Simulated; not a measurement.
## I(V) of Ir(111) + 3 layers Rh(111) / 5.0 Å vacuum / Ir(111)

How does Ir(111) + 3 layers Rh(111) / 5.0 Å vacuum / Ir(111) conduct as the bias rises, and where does the voltage fall?

Calculated with an electronic-structure code; plane-wave DFT, PBE, PAW files; density and current solved under bias between two reservoirs (Landauer), atoms on ideal sites; PAW set soft_1.

### Step 1. The starting structure

The cell holds 25 atoms: 22 Ir and 3 Rh. Its edges and angles: a = 2.715 Å, b = 2.715 Å, c = 69.828 Å, α = 90.0°, β = 90.0°, γ = 120.0°. It derives from Ir and Rh. Regions: left lead, 14 atoms (11 Ir and 3 Rh); right lead, 11 atoms (11 Ir). Vacuum lies along c.

### Step 2. Current against voltage

The density is solved on a 8×8 mesh with one point along the slab's normal, since vacuum closes the cell; the transmission takes a finer 18×18 mesh, because tunnelling weighs small parts of the zone. The current is taken at 300 K, and the energy step of 0.036 eV resolves that Fermi function; the density is filled with the wider smearing of 0.1 eV, which the coarser mesh needs. The outer part of each lead acts as a reservoir. Both signs of the bias are run because the two electrodes differ.

The input, input.yaml:

```yaml
crystal:
  lattice:
    - [2.7148657757, 0.0, 0.0]
    - [-1.3574328878, 2.3511427296, 0.0]
    - [0.0, 0.0, 69.8279061553]
  atoms:
    - { symbol: Ir, position: [0.0, 0.0, 0.1002464543] }
    - { symbol: Ir, position: [0.3333333333, 0.6666666667, 0.131991336] }
    - { symbol: Ir, position: [0.6666666667, 0.3333333333, 0.1637362177] }
    - { symbol: Ir, position: [0.0, 0.0, 0.1954810995] }
    - { symbol: Ir, position: [0.3333333333, 0.6666666667, 0.2272259812] }
    - { symbol: Ir, position: [0.6666666667, 0.3333333333, 0.258970863] }
    - { symbol: Ir, position: [0.0, 0.0, 0.2907157447] }
    - { symbol: Ir, position: [0.3333333333, 0.6666666667, 0.3224606265] }
    - { symbol: Ir, position: [0.6666666667, 0.3333333333, 0.3542055082] }
    - { symbol: Ir, position: [0.0, 0.0, 0.38595039] }
    - { symbol: Ir, position: [0.3333333333, 0.6666666667, 0.4176952717] }
    - { symbol: Rh, position: [0.6666666667, 0.3333333333, 0.4489941937] }
    - { symbol: Rh, position: [0.0, 0.0, 0.4798471559] }
    - { symbol: Rh, position: [0.3333333333, 0.6666666667, 0.5107001181] }
    - { symbol: Ir, position: [0.0, 0.0, 0.5823047283] }
    - { symbol: Ir, position: [0.3333333333, 0.6666666667, 0.61404961] }
    - { symbol: Ir, position: [0.6666666667, 0.3333333333, 0.6457944918] }
    - { symbol: Ir, position: [0.0, 0.0, 0.6775393735] }
    - { symbol: Ir, position: [0.3333333333, 0.6666666667, 0.7092842553] }
    - { symbol: Ir, position: [0.6666666667, 0.3333333333, 0.741029137] }
    - { symbol: Ir, position: [0.0, 0.0, 0.7727740188] }
    - { symbol: Ir, position: [0.3333333333, 0.6666666667, 0.8045189005] }
    - { symbol: Ir, position: [0.6666666667, 0.3333333333, 0.8362637823] }
    - { symbol: Ir, position: [0.0, 0.0, 0.868008664] }
    - { symbol: Ir, position: [0.3333333333, 0.6666666667, 0.8997535457] }
kpoints:
  mp_grid: { grid: [8, 8, 1] }
hamiltonian:
  xc: pbe
  pseudopotentials: { kind: paw, paw: { folder: soft_1 } }
scf:
  occupations: { method: fermi_dirac, width: 0.1 }
  max_iter: 80
output:
  current_voltage:
    leads: [[4, 5], [18, 19]]
    bias: [0.5, -0.5, 1.0, -1.0]
    kmesh: [18, 18]
    de: 0.036
    electrode_ends: [13, 14]
  write_potential: true
  write_density: true
  volumetric_format: npy
  elf: true
```

On the command line:

```sh
> dft run input.yaml --threads 4 --pin off --max-ram 15360MiB --backend cpu --events-out ev --progress --plain --runs-dir out
```

Numbers of over 12 decimals in the logs are rounded to 6 here.

Output:

```text
Engine: dft, aarch64-unknown-linux-gnu
Pseudopotentials: kind: paw
Pseudopotential: Ir, paw, valence charge 17, recommended cutoff 420 eV (normal), soft_1/Ir.paw
Pseudopotential: Rh, paw, valence charge 17, recommended cutoff 420 eV (normal), soft_1/Rh.paw
Functional definition: PBE
  parameter kappa = 0.804
  parameter beta = 0.066725
  exchange = pbe_x(kappa = kappa, mu = beta*pi^2/3)
  correlation = pbe_c(beta = beta)
Crystal: 25 atoms, lattice volume = 445.714 Å³
Basis set: ecut = 420 eV, 8807 PW (Γ)
Bands: 255, of which v1, the nominal top of the filled ones, is band 213 counted from 1 (212 counted from 0)
Symmetry: 6 space group operations
Space group: P3m1 (ITA 156), of the structure as read, at distance tolerance 7.6e-5 Å
k-points: 10 of 64 (time reversal used)
Non-local potential: Ir, projectors of the file, l = 0: 3, l = 1: 2, l = 2: 2, l = 3: 1
Non-local potential: Rh, projectors of the file, l = 0: 3, l = 1: 2, l = 2: 2, l = 3: 1
PAW form: soft (Blöchl's): semilocal exchange-correlation on the pseudo side does not see the compensation charge
PAW one-centre angular grid: Ir, 590 points (default); XC on 64 Gauss nodes
PAW one-centre angular grid: Rh, 590 points (default); XC on 64 Gauss nodes
Initial wavefunctions: pseudopotential atomic-orbital guess
Functional: x = pbe(κ = 0.804, μ = 0.219515), c = pbe(β = 0.066725)
SCF iter   1: F=—  HF=-281819.564140 eV  |F-HF|=—  |Δ(HF+E_count)|=         —  Δρ=7.11e-2  dr2=4.91e2  ethr=3.10e-3  ⟨swp⟩=7.1  Hψ=9614  notcnv=0  defer=48
preconditioner: auto → LDOS  [metal: Δε(μ)=0.008 eV  Ē_g=6.753 eV  σ=0.100 eV  W_gap=0.02  n_scr=114 (ndim 8)  ℏωp=26.4 eV  f_vac=0.183  D(μ)=32.77/eV (n_scr^D=410)  β→1.0]
SCF iter   2: F=—  HF=-281818.848995 eV  |F-HF|=—  |Δ(HF+E_count)|=   7.15e-1  Δρ=6.32e-2  dr2=1.68e2  ethr=3.10e-3  ⟨swp⟩=3.0  Hψ=6186  notcnv=0  defer=83
SCF iter   3: F=—  HF=-281815.429268 eV  |F-HF|=—  |Δ(HF+E_count)|=    3.42e0  Δρ=1.06e-2  dr2=1.68e0  ethr=3.10e-3  ⟨swp⟩=2.6  Hψ=5176  notcnv=0  defer=84
SCF iter   4: F=—  HF=-281815.273484 eV  |F-HF|=—  |Δ(HF+E_count)|=   1.56e-1  Δρ=2.65e-3  dr2=1.36e-1  ethr=3.96e-4  ⟨swp⟩=2.8  Hψ=5039  notcnv=0  defer=83
SCF iter   5: F=—  HF=-281815.274432 eV  |F-HF|=—  |Δ(HF+E_count)|=   9.48e-4  Δρ=1.51e-3  dr2=3.37e-1  ethr=3.19e-5  ⟨swp⟩=2.1  Hψ=3552  notcnv=0  defer=83
SCF iter   6: F=—  HF=-281815.274005 eV  |F-HF|=—  |Δ(HF+E_count)|=   4.27e-4  Δρ=5.27e-4  dr2=9.58e-3  ethr=3.19e-5  ⟨swp⟩=1.0  Hψ=2465  notcnv=0  defer=83
SCF iter   7: F=—  HF=-281815.274009 eV  |F-HF|=—  |Δ(HF+E_count)|=   3.93e-6  Δρ=1.55e-4  dr2=1.72e-3  ethr=2.25e-6  ⟨swp⟩=1.8  Hψ=3129  notcnv=0  defer=83
SCF iter   8: F=—  HF=-281815.274003 eV  |F-HF|=—  |Δ(HF+E_count)|=   6.34e-6  Δρ=9.28e-5  dr2=1.14e-3  ethr=4.06e-7  ⟨swp⟩=2.0  Hψ=2932  notcnv=0  defer=83
SCF iter   9: F=—  HF=-281815.274013 eV  |F-HF|=—  |Δ(HF+E_count)|=   1.02e-5  Δρ=2.60e-5  dr2=1.13e-4  ethr=2.67e-7  ⟨swp⟩=1.1  Hψ=2574  notcnv=0  defer=83
SCF iter  10: F=—  HF=-281815.274015 eV  |F-HF|=—  |Δ(HF+E_count)|=   2.09e-6  Δρ=5.26e-6  dr2=6.82e-7  ethr=2.66e-8  ⟨swp⟩=1.9  Hψ=3012  notcnv=0  defer=83
SCF iter  11: F=—  HF=-281815.274489 eV  |F-HF|=—  |Δ(HF+E_count)|=   4.74e-4  Δρ=3.94e-6  dr2=2.29e-7  ethr=2.35e-11  ⟨swp⟩=12.5  Hψ=9151  notcnv=0
SCF iter  12: F=-281815.274489 eV  HF=-281815.274489 eV  |F-HF|=4.74e-8  |Δ(HF+E_count)|=  8.15e-10  Δρ=2.62e-6  dr2=5.28e-8  ethr=2.35e-11  ⟨swp⟩=3.7  Hψ=5793  notcnv=0
SCF 1 converged in 12 iterations: F = -281815.274489 eV  dr2 = 5.28e-8
  greatest PAW one-centre occupation: 1.000 electrons in one spin orbital (limit 2), on the Rh atom at site 11 (counted from 0), in its partial waves of l = 0
bias +0 V, iteration  1: dr2 3.86e-2 eV, mean Fermi level 18.9471 eV
bias +0 V, iteration  2: dr2 2.11e-3 eV, mean Fermi level 18.9496 eV
bias +0 V, iteration  3: dr2 5.82e-4 eV, mean Fermi level 18.9485 eV
bias +0 V, iteration  4: dr2 3.52e-5 eV, mean Fermi level 18.9488 eV
bias +0 V, iteration  5: dr2 7.10e-6 eV, mean Fermi level 18.9490 eV
bias +0 V, iteration  6: dr2 1.15e-6 eV, mean Fermi level 18.9491 eV
bias +0 V, iteration  7: dr2 7.33e-8 eV, mean Fermi level 18.9491 eV
bias +0.5 V, iteration  1: dr2 1.52e3 eV, mean Fermi level 18.8991 eV
bias +0.5 V, iteration  2: dr2 4.40e2 eV, mean Fermi level 18.9224 eV
bias +0.5 V, iteration  3: dr2 2.41e-1 eV, mean Fermi level 18.9265 eV
bias +0.5 V, iteration  4: dr2 4.72e-1 eV, mean Fermi level 18.9278 eV
bias +0.5 V, iteration  5: dr2 2.85e-3 eV, mean Fermi level 18.9280 eV
bias +0.5 V, iteration  6: dr2 2.45e-4 eV, mean Fermi level 18.9279 eV
bias +0.5 V, iteration  7: dr2 3.92e-5 eV, mean Fermi level 18.9277 eV
bias +0.5 V, iteration  8: dr2 4.09e-6 eV, mean Fermi level 18.9276 eV
bias +0.5 V, iteration  9: dr2 1.16e-6 eV, mean Fermi level 18.9276 eV
bias +0.5 V, iteration 10: dr2 7.42e-8 eV, mean Fermi level 18.9276 eV
bias -0.5 V, iteration  1: dr2 4.10e-2 eV, mean Fermi level 18.9703 eV
bias -0.5 V, iteration  2: dr2 1.40e-3 eV, mean Fermi level 18.9721 eV
bias -0.5 V, iteration  3: dr2 5.47e-5 eV, mean Fermi level 18.9723 eV
bias -0.5 V, iteration  4: dr2 3.58e-5 eV, mean Fermi level 18.9720 eV
bias -0.5 V, iteration  5: dr2 8.22e-7 eV, mean Fermi level 18.9722 eV
bias -0.5 V, iteration  6: dr2 1.95e-7 eV, mean Fermi level 18.9723 eV
bias -0.5 V, iteration  7: dr2 2.88e-8 eV, mean Fermi level 18.9723 eV
bias +1 V, iteration  1: dr2 4.50e-2 eV, mean Fermi level 18.9031 eV
bias +1 V, iteration  2: dr2 6.49e-3 eV, mean Fermi level 18.9042 eV
bias +1 V, iteration  3: dr2 5.33e-4 eV, mean Fermi level 18.9049 eV
bias +1 V, iteration  4: dr2 1.44e-5 eV, mean Fermi level 18.9051 eV
bias +1 V, iteration  5: dr2 3.82e-5 eV, mean Fermi level 18.9046 eV
bias +1 V, iteration  6: dr2 1.17e-6 eV, mean Fermi level 18.9048 eV
bias +1 V, iteration  7: dr2 9.95e-8 eV, mean Fermi level 18.9048 eV
bias -1 V, iteration  1: dr2 1.13e-1 eV, mean Fermi level 18.9938 eV
bias -1 V, iteration  2: dr2 7.89e-3 eV, mean Fermi level 18.9957 eV
bias -1 V, iteration  3: dr2 9.00e-4 eV, mean Fermi level 18.9958 eV
bias -1 V, iteration  4: dr2 5.34e-5 eV, mean Fermi level 18.9960 eV
bias -1 V, iteration  5: dr2 3.48e-5 eV, mean Fermi level 18.9953 eV
bias -1 V, iteration  6: dr2 3.72e-6 eV, mean Fermi level 18.9956 eV
bias -1 V, iteration  7: dr2 2.34e-7 eV, mean Fermi level 18.9957 eV
bias -1 V, iteration  8: dr2 2.13e-8 eV, mean Fermi level 18.9957 eV
transmission: 185 of 1850 steps passed
transmission: 370 of 1850 steps passed
[...]
transmission: 1850 of 1850 steps passed
WARN: The output density's exchange-correlation potential varies sharply where the density is thin. Do not read a vacuum level from v_tot or v_xc, or from such a field of the output density. On a cell that repeats whose density bears no net charge and no dipole along the vacuum's axis use v_es (v_loc + v_h of the components); under efield.dipole_correction with no amplitude use v_es + v_field, which holds any externa [...]
SCF converged after 12 iterations
Free energy (F): -281815.274489 eV
Harris-Foulkes:  -281815.274489 eV  (|F-HF|=4.74e-8)
Internal energy: -281814.167071 eV  (E = F + TS)
E sigma→0 (E₀):  -281814.720780 eV
Entropy (-TS):   -1.107418 eV (-44.297 meV/atom)
Fermi energy:    18.946302 eV
--- Per-component energies (eV) ---
  E_band       = -4778.164104
  E_kinetic    = 13491.218584
  E_local      = -745885.703780  (includes V_loc(G=0)·N_el)
  E_nonlocal   = 5074.806029
  E_hartree    = 367993.049353
  E_xc         = -5670.188124
  E_vxc        = -6406.113196  (∫ρ·V_xc dr)
  E_paw        = -214644.095041  (= ΣΔE_a)
  E_vpaw       = -7038.557356  (= ΣTr[D̂ρ^β])
  E_aug_tail   = 0.007792  (compensation charges beyond the density's cutoff)
  E_ewald      = 297826.738116
  E_smearing   = -1.107418  (= −TS)
  E_closure    = 0.000000  (closes the sum)
  Σ components = -281815.274489   (vs F -281815.274489, Δ=0.00e0)
--- Band table (eV; the first three rows and the last of 10) ---
  k-point 0: bands = [... 209 lower, 17.7145, 17.7145, 17.7219, 17.7219, 17.7919, 17.7919, 17.8644, 17.8644, ... 38 higher]
  k-point 1: bands = [... 209 lower, 17.4600, 17.4966, 17.5873, 17.6240, 17.6712, 17.6882, 17.8470, 17.8608, ... 38 higher]
  k-point 2: bands = [... 209 lower, 17.7243, 17.7971, 17.8103, 17.8966, 17.9708, 17.9959, 18.0457, 18.1771, ... 38 higher]
  k-point 9: bands = [... 209 lower, 19.1870, 19.2820, 19.3212, 19.3639, 19.3707, 19.4598, 19.4699, 19.5144, ... 38 higher]
--- Current–voltage curve ---
  leads      : [4, 5] from 7.00 to 29.17 and [18, 19] from 40.66 to 62.83 Å, reservoirs outside 21.11 and 48.72
  electrodes : end at 35.66 and 40.66 Å
  density    : 280 bands, filled at a thermal energy of 1.000e-1 eV; current at 300 K
  bias (V)   current (A)   every other point   every other energy   edges, levels   drop (V)   electrons moved   misfit (meV)   iterations
        +0      0.0000e0            0.0000e0             0.0000e0        0.0000e0     +0.000            0.00e0           37.7   7
      +0.5     2.4271e-6           2.2114e-6            2.4258e-6       3.2734e-9     +0.489           7.39e-3           36.9   10
      -0.5    -2.3946e-6          -2.3692e-6           -2.3963e-6       1.4778e-8     -0.491          -7.33e-3           38.0   7
        +1     4.6529e-6           4.5188e-6            4.6565e-6      3.4311e-10     +0.980           1.47e-2           36.8   7
        -1    -4.2948e-6          -4.0530e-6           -4.3010e-6      4.8729e-10     -0.984          -1.44e-2           38.3   8
  At 0 V the conductance is 5.0264e-6 S, 7.8746e13 S/m².
```

Run time: 12 min. Hardware: 4 threads of Arm Neoverse V2, shared host; peak memory 3.5 GiB; 41 min of CPU time.

Numbers from this step:

| Item | Value |
| --- | --- |
| free energy | -281815.2745 eV |
| energy at zero smearing | -281814.7208 eV |
| Fermi energy | 18.95 eV |
| conductance at 0 V | 7.87e13 S/m² |
| conductance at 0 V per cell | 0.06487 G₀ |
| current at 0.5 V | 2.43e-6 A |
| voltage drop at 0.5 V | 0.4890 V |
| current at -0.5 V | -2.39e-6 A |
| voltage drop at -0.5 V | -0.4910 V |
| current at 1 V | 4.65e-6 A |
| voltage drop at 1 V | 0.9803 V |
| current at -1 V | -4.29e-6 A |
| voltage drop at -1 V | -0.9836 V |
| cell area | 6.383 Å² |
| I/V at the lowest positive bias, per cell | 0.06265 G₀ |

Cell area 6.383 Å². The current through one cell, I by bias:

```tsv
bias (V)	current through one cell, I (μA)
-1.000	-4.29
-0.500	-2.39
0.000	0
0.500	2.43
1.000	4.65
```

Curves for up to five of the biases; the window between the two Fermi levels is ±V/2. Transmission per spin, zone mean against energy, zero at the mean Fermi level; read off at these points:

```tsv
energy (eV)	0 V	0.5 V	-0.5 V	1 V	-1 V
-0.792	-	-	-	0.0959	0.0700
-0.720	-	-	-	0.0573	0.0772
-0.648	-	-	-	0.0382	0.0797
-0.540	-	0.0741	0.0616	0.0379	0.0672
-0.468	-	0.0500	0.0780	0.0478	0.0570
-0.396	-	0.0523	0.0571	0.0642	0.0607
-0.324	-	0.0503	0.0641	0.0980	0.0660
-0.252	0.0597	0.0514	0.0720	0.0575	0.0648
-0.216	0.0653	0.0527	0.0739	0.0543	0.0672
-0.144	0.0619	0.0584	0.0817	0.0559	0.0601
-0.072	0.0630	0.0615	0.0734	0.0530	0.0569
0.000	0.0639	0.0649	0.0604	0.0529	0.0570
0.072	0.0746	0.0638	0.0497	0.0547	0.0618
0.144	0.0626	0.0608	0.0455	0.0621	0.0648
0.216	0.0621	0.0605	0.0474	0.0722	0.0473
0.252	0.0597	0.0602	0.0457	0.0703	0.0448
0.324	-	0.0638	0.0536	0.0649	0.0407
0.396	-	0.0541	0.0507	0.0579	0.0412
0.468	-	0.0533	0.0530	0.0551	0.0431
0.540	-	0.0527	0.0457	0.0564	0.0493
0.648	-	-	-	0.0544	0.0533
0.720	-	-	-	0.0552	0.0548
0.792	-	-	-	0.0553	0.0533
```

Open channels of the leads at 0 V, zone mean against energy, zero at the Fermi level:

```tsv
energy (eV)	channels left	channels right
-0.288	1.45	1.45
-0.252	1.45	1.45
-0.216	1.45	1.45
-0.180	1.41	1.41
-0.144	1.41	1.41
-0.108	1.41	1.41
-0.072	1.49	1.49
-0.036	1.52	1.52
0.000	1.60	1.56
0.036	1.65	1.65
0.072	1.69	1.69
0.108	1.65	1.65
0.144	1.73	1.73
0.180	1.84	1.80
0.216	1.84	1.88
0.252	1.78	1.78
0.288	1.71	1.71
```

Table of Hartree potential energy less that at 0 V, planar mean by z:

```tsv
z (Å)	0.5 V (eV)	-0.5 V (eV)	1 V (eV)	-1 V (eV)
0	-0.0268	0.0196	-0.0497	0.0411
5	0.206	-0.209	0.412	-0.416
10	0.228	-0.227	0.456	-0.453
15	0.226	-0.224	0.450	-0.449
20	0.225	-0.223	0.449	-0.446
25	0.225	-0.225	0.450	-0.450
30	0.218	-0.221	0.440	-0.444
35	0.212	-0.219	0.431	-0.439
40	-0.262	0.263	-0.527	0.521
45	-0.266	0.271	-0.538	0.542
50	-0.265	0.269	-0.533	0.539
55	-0.269	0.271	-0.538	0.542
60	-0.271	0.273	-0.544	0.547
65	-0.250	0.245	-0.494	0.490
```

Valence density in the ca plane at fractional y = 0.000, with atoms of Ir and Rh within 0.2 Å of it. It is the smooth field of the valence electrons, not physical close to the nuclei.

Ten steps, logarithmic in the rise over the least value, from '0' (0 e/Å³) to '9' (13 e/Å³), each cell a mean:
```
22221222223689863222221122223689963222211000
33322233323467743233322233322467742233321000
45432345432344432345432344432244432344421000
55433355532233322355533345532222222345531000
55433355432233322345532345432233322345431000
44322334332456542334332233322356632233321000
33222223223588853223222222223589853222211000
22211222223689863222221122223699963222210000
```
Columns run along c (16.0 Å, from fractional 0.32 to 0.55 of the cell), rows up along a (2.7 Å). Atoms in or near the plane, at fractional coordinates: Ir at (0.39, 0.00), Rh at (0.48, 0.00).

Electrostatic potential energy in the ca plane at fractional y = 0.000, with atoms of Ir and Rh within 0.2 Å of it. With pseudopotentials it is smooth inside the atoms' cores, unlike the true potential.

Ten even steps from '0' (-51 eV) to '9' (24 eV), each cell a mean:
```
99999999998400048999999999998500048999999999
88899988898632368988899988899742368988899999
66789866789876789876689876789877789876789999
54688754689988899864578865589999999865689999
65688865689988899865689875689988899865689999
77899877889753578887789987889854579987899999
88999988998510158998999999998520158999999999
99999999998300038999999999998400038999999999
```
Columns run along c (16.0 Å, from fractional 0.32 to 0.55 of the cell; values clipped at the 3rd and 97th percentile), rows up along a (2.7 Å). Atoms in or near the plane, at fractional coordinates: Ir at (0.39, 0.00), Rh at (0.48, 0.00).

ELF in the ca plane at fractional y = 0.000, with atoms of Ir and Rh within 0.2 Å of it. It is the smooth field of the valence electrons, not physical close to the nuclei.

Ten even steps from '0' (0.02) to '9' (0.75), each cell a mean:
```
33322233333576763333322222332589963333332100
33332333333467643333332222223367642222322100
44433344433344433344433234322234322234422100
55434345533334333355433345532333222345432100
55434345433334333345433234432223222245422100
34333334333456543333333223323356532223322100
33322233333577753333332222232478852322332100
33321233333675663333322223332599963333332100
```
Columns run along c (16.0 Å, from fractional 0.32 to 0.55 of the cell), rows up along a (2.7 Å). Atoms in or near the plane, at fractional coordinates: Ir at (0.39, 0.00), Rh at (0.48, 0.00).

The biased cycles converged, and the potential of a lead differs from one period to the next by at most 38 meV, within some hundredths of an eV as wanted.

By hand: at 1 V the transmission averages 0.0605 per spin between −V/2 and V/2, so I ≈ G0 T V = 7.748×10⁻⁵ S × 0.0605 × 1 V = 4.7e-6 A, against 4.7e-6 A from the program's sum.

### Step 3. Differences of the sweep

This step: plane-wave DFT, PBE, PAW files; density and current solved under bias between two reservoirs (Landauer), differences of the sweep; PAW set soft_1.

Table of dI/dV by differences by bias:

```tsv
bias (V)	dI/dV by differences (G0 a cell)
-0.750	0.0491
-0.250	0.0618
0.250	0.0627
0.750	0.0575
```

Rectification, by row:

```tsv
|V| (V)	I(+V) / |I(-V)|
0.5	1.014
1	1.083
```

### Step 4. Results

```yaml
conductance_at_0_v: 7.9e13 S/m²
current_density_at_minus_1_v: -6.73e13 A/m²
current_density_at_minus_0p5_v: -3.75e13 A/m²
current_density_at_0p5_v: 3.80e13 A/m²
current_density_at_1_v: 7.29e13 A/m²
voltage_drop_at_1_v: 0.980 V
```

In words: The junction passes 7.3e13 A/m² at 1 V and has a conductance of 7.9e13 S/m² at 0 V. With 0.065 G0 per surface cell the junction lies between tunnelling and contact. 98.0 % of the bias falls between the cuts in the two leads at 1 V, the rest at the reservoirs. From 0.5 to 1 V in size, I/V changes by a factor of 0.96 on the positive branch (near linear) and 0.90 on the negative one (near linear). At ±1 V the current is 1.1 times larger when the lower lead has the higher Fermi level, and the half mesh gives the same sense (1.1). On every other k-point the current differs by up to 8.9 % (at 0.5 V), a sign, though no proof, that the mesh serves. Spin-orbit coupling is left out, which matters for Ir. Rh(111) is stretched by 0.95 % in plane to fit Ir(111), at its own atomic volume.

[Logs are printed without paths, hosts, clocks, repeated set-up lines and the standing remarks that a program may print on its own settings, such as how far it seeks lower states.]

[Hosts, paths, dates, database ids (printed as entryN), source tags and the programs' standing remarks are cut or masked in the printed files.]
